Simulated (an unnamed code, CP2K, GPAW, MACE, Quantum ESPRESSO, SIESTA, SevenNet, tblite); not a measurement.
# GPAW runs on liquid K2CO3 at 1100 K (108 atoms), part 2 of 2

How do the settings of GPAW change the result for liquid K2CO3 at 1100 K (108 atoms)? A plane-wave run serves as the yardstick.

Program: GPAW 26.7.0; the method stands at each step. Banners, paths, timers and routine set-up lines are dropped from the logs unmarked, and long logs keep their key lines alone; longer cuts are marked.

So far. Step 3 (PBE, LCAO dzp, h 0.18 Å, other mixer settings): Against the first run (20 %), the force difference from the reference is 20 %: another solver or mixer reaches the same state. Step 4 (PBE, LCAO sz(dzp), h 0.18 Å): Against the first run (20 %), the force difference from the reference is 117 %, with 576 basis functions against 1620: the smaller basis costs accuracy.

### 5. PBE, LCAO dzp, h 0.28 Å

Method: Kohn-Sham DFT, PBE, PAW, atomic orbitals (dzp).

File run.py:

```python
import numpy as np
from ase.io import read
from gpaw import GPAW, FermiDirac

atoms = read("structure.xyz")
atoms.calc = GPAW(
    mode="lcao",
    basis="dzp",
    h=0.28,
    xc="PBE",
    kpts={"size": (1, 1, 1), "gamma": True},
    occupations=FermiDirac(0.05),
    maxiter=200,
    symmetry={"point_group": False},
    txt="gpaw.txt",
)
energy = atoms.get_potential_energy(force_consistent=True)
forces = atoms.get_forces()
print(f"energy {energy:.6f} eV")
print("forces (eV/A)")
for i, (a, f) in enumerate(zip(atoms, forces)):
    print(f"{i:4d} {a.symbol:2s} {f[0]:10.5f} {f[1]:10.5f} {f[2]:10.5f}")
print(f"Fermi level {atoms.calc.get_fermi_level():.4f} eV")
for k in range(len(atoms.calc.get_ibz_k_points())):
    for s in range(atoms.calc.get_number_of_spins()):
        e = atoms.calc.get_eigenvalues(kpt=k, spin=s)
        n = np.searchsorted(e, atoms.calc.get_fermi_level())
        print(f"k {k} spin {s} levels about the Fermi level:", np.round(e[max(n - 6, 0):n], 4).tolist(), "|", np.round(e[n:n + 6], 4).tolist())
```

File structure.xyz:

```xyz
108
Lattice="12.89176 0.00000 0.00000 0.00000 12.89176 0.00000 0.00000 0.00000 12.89176" Properties=species:S:1:pos:R:3 pbc="T T T"
[... 108 atom lines left out: the same atoms as in the first run ...]
```

The run is started by

```console
$ OMP_NUM_THREADS=1 python run.py > output.txt
```

Output:

```text
energy -539.000720 eV
forces (eV/A)
   0 C    -1.73608    5.02363    1.99140
   1 O    -0.94181   -2.42177   -2.50841
   2 O     3.31399   -6.00365   -0.22454
   3 O    -1.62831    0.38584    0.02398
   4 C     3.47146   -8.47153   -1.87735
   5 O     1.56439   15.89201    7.94280
   6 O    -5.00126   -4.52339   -4.07162
   7 O     2.35896   -1.66689    1.93671
   8 C     4.70369   -1.89277    7.72966
   9 O     5.78512    6.28249   -0.83970
  10 O   -10.11682   -6.06982   -9.02467
  11 O     3.42021   -1.13301   -1.26207
[...]
103 K     0.32990    0.18969    0.13860
 104 K     1.41852    0.68805   -1.05802
 105 K     0.18814    0.28120    1.16091
 106 K    -0.48698   -0.29106    0.22224
 107 K    -0.50832    0.67891   -0.03419
Fermi level 3.5594 eV
k 0 spin 0 levels about the Fermi level: [2.2445, 2.2591, 2.4198, 2.4419, 2.5903, 3.3082] | [3.8107, 4.609, 4.7273, 4.9231, 5.0312, 5.1107]
```

gpaw.txt:

```text
Input parameters:
  mode=LCAO(),
  basis={'default': 'dzp'},
  h=0.28,
  kpts=MonkhorstPack(size=(1, 1, 1), gamma=True),
  maxiter=200,
  occupations=Occupations(name='fermi-dirac', width=0.05, fixmagmom=False),
  symmetry=Symmetry(point_group=False),
  xc=XC(name='PBE')
[... lines left out ...]
  Fermi-Dirac:
[... lines left out ...]
convergence criteria:
- Maximum [total energy] change in last 3 cyles: 0.0005 eV / valence electron
[... lines left out ...]
Converged in 10 steps
[... lines left out ...]
  Free energy:    -539.000720
[... lines left out ...]
Fermi level: 3.559
[... lines left out ...]
|          0 |       -29.500 |     2.000 |
|        ... |               |           |
|        352 |         2.199 |     2.000 |
|        353 |         2.219 |     2.000 |
[...]
|        367 |         5.540 |     0.000 |
|        ... |               |           |
|        435 |         9.563 |     0.000 |
Gap: 0.503 eV
Transition (v -> c):
  (s=0, k=0, n=359, [0.00, 0.00, 0.00]) -> (s=0, k=0, n=360, [0.00, 0.00, 0.00])
No difference between direct/indirect transitions
```

Compared with the plane-wave run:

| Quantity | Value |
| --- | --- |
| r.m.s. force component | 3.72 eV/Å |
| r.m.s. difference of force components | 1339 meV/Å |
| longest difference of force vectors | 5382 meV/Å |
| force difference over r.m.s. force | 45.28 % |
| slope of forces against the reference's | 1.189 |
| correlation of force components | 0.9451 |
| gap (highest filled to lowest empty level) | 0.5025 eV |
| gap difference | -0.4391 eV |
| energy less the same-level run's | 514.6 meV/atom |
| r.m.s. force difference from the same-level run | 1162 meV/Å |

This is a coarse setting, run to see what it loses.

Against the first run (20 %), the force difference from the reference is 45 %: the grid matters here.

The difference per atom is largest on O (3.1 eV/Å on average, against 0.78 on C). The forces add up to 1.5 eV/Å instead of zero, usually a sign of too coarse a grid.

### 6. The ladder

Differences are against the plane-wave reference, forces as r.m.s. over components; share is that over the reference's r.m.s. force, slope the least-squares factor from reference forces to these. Total energies of different programs have different zeros and aren't compared.

```csv
run,"Δ force, r.m.s. (meV/Å)",share (%),slope,Δ gap (eV)
reference,-,-,-,-
"GPAW PBE, LCAO dzp, h 0.18 Å",602,20.4,1.173,-0.433
"GPAW PBE, LCAO dzp, h 0.18 Å, other mixer settings",604,20.4,1.174,-0.433
"GPAW PBE, LCAO sz(dzp), h 0.18 Å (coarse)",3459,117,1.912,-0.315
"GPAW PBE, LCAO dzp, h 0.28 Å (coarse)",1339,45.3,1.189,-0.439
```

Rows marked coarse were listed beforehand as settings not expected to be converged; some can still land near the reference.

Within one program, basis, potentials and functional, energies share a zero. Each run against its twin at the usual cutoff or grid and solver:

| run | twin | Δ energy (meV/atom) | Δ force, r.m.s. (meV/Å) |
| --- | --- | --- | --- |
| GPAW PBE, LCAO dzp, h 0.18 Å, other mixer settings | LCAO dzp, h 0.18 Å | 0 | 2.86 |
| GPAW PBE, LCAO dzp, h 0.28 Å | LCAO dzp, h 0.18 Å | 515 | 1162 |

### 7. Outcome

| Item | Value |
| --- | --- |
| nearest in forces | a tie at 20 % of 2 runs: GPAW PBE, LCAO dzp, h 0.18 Å; GPAW PBE, LCAO dzp, h 0.18 Å, other mixer settings |

In words: The PBE runs in local orbitals, coarse settings apart, differ by 20 % in each run; basis, grid and potentials can all enter. Runs with settings chosen to be coarse differ by 45 % (GPAW PBE, LCAO dzp, h 0.28 Å) to 117 % (GPAW PBE, LCAO sz(dzp), h 0.18 Å), their programs' other errors included. GPAW PBE, LCAO dzp, h 0.18 Å, other mixer settings stiffens the forces by a factor of 1.17 while following their directions (correlation 0.996); the slopes of the 4 GPAW runs lie between 1.17 and 1.91. At the same functional, gaps differ from the reference's 0.942 eV by between -0.44 and -0.31 eV. The frame stands for 1100 K, but pressures are static and levels are smeared at 580 K. The network of bonds at the start is that of the classical potential that made the cell, and needn't be the one that DFT or experiment would give. The reference's stress is far from hydrostatic: its diagonal is 7.4, 9.5, 3.6 GPa, compression counted positive. The electronic-structure runs sample only Γ, in a cell whose shortest periodic width is 13 Å.

[Also dropped from logs without a mark: logging warnings of Python, and SIESTA's first energy breakdown and zero terms.]

[Logs are printed without paths, hosts, clocks, repeated set-up lines and the standing remarks that a program may print on its own settings, such as how far it seeks lower states.]

[Hosts, paths, dates, database ids (printed as entryN), source tags and the programs' standing remarks are cut or masked in the printed files.]

[This study's Quantum ESPRESSO runs used version 7.5.]
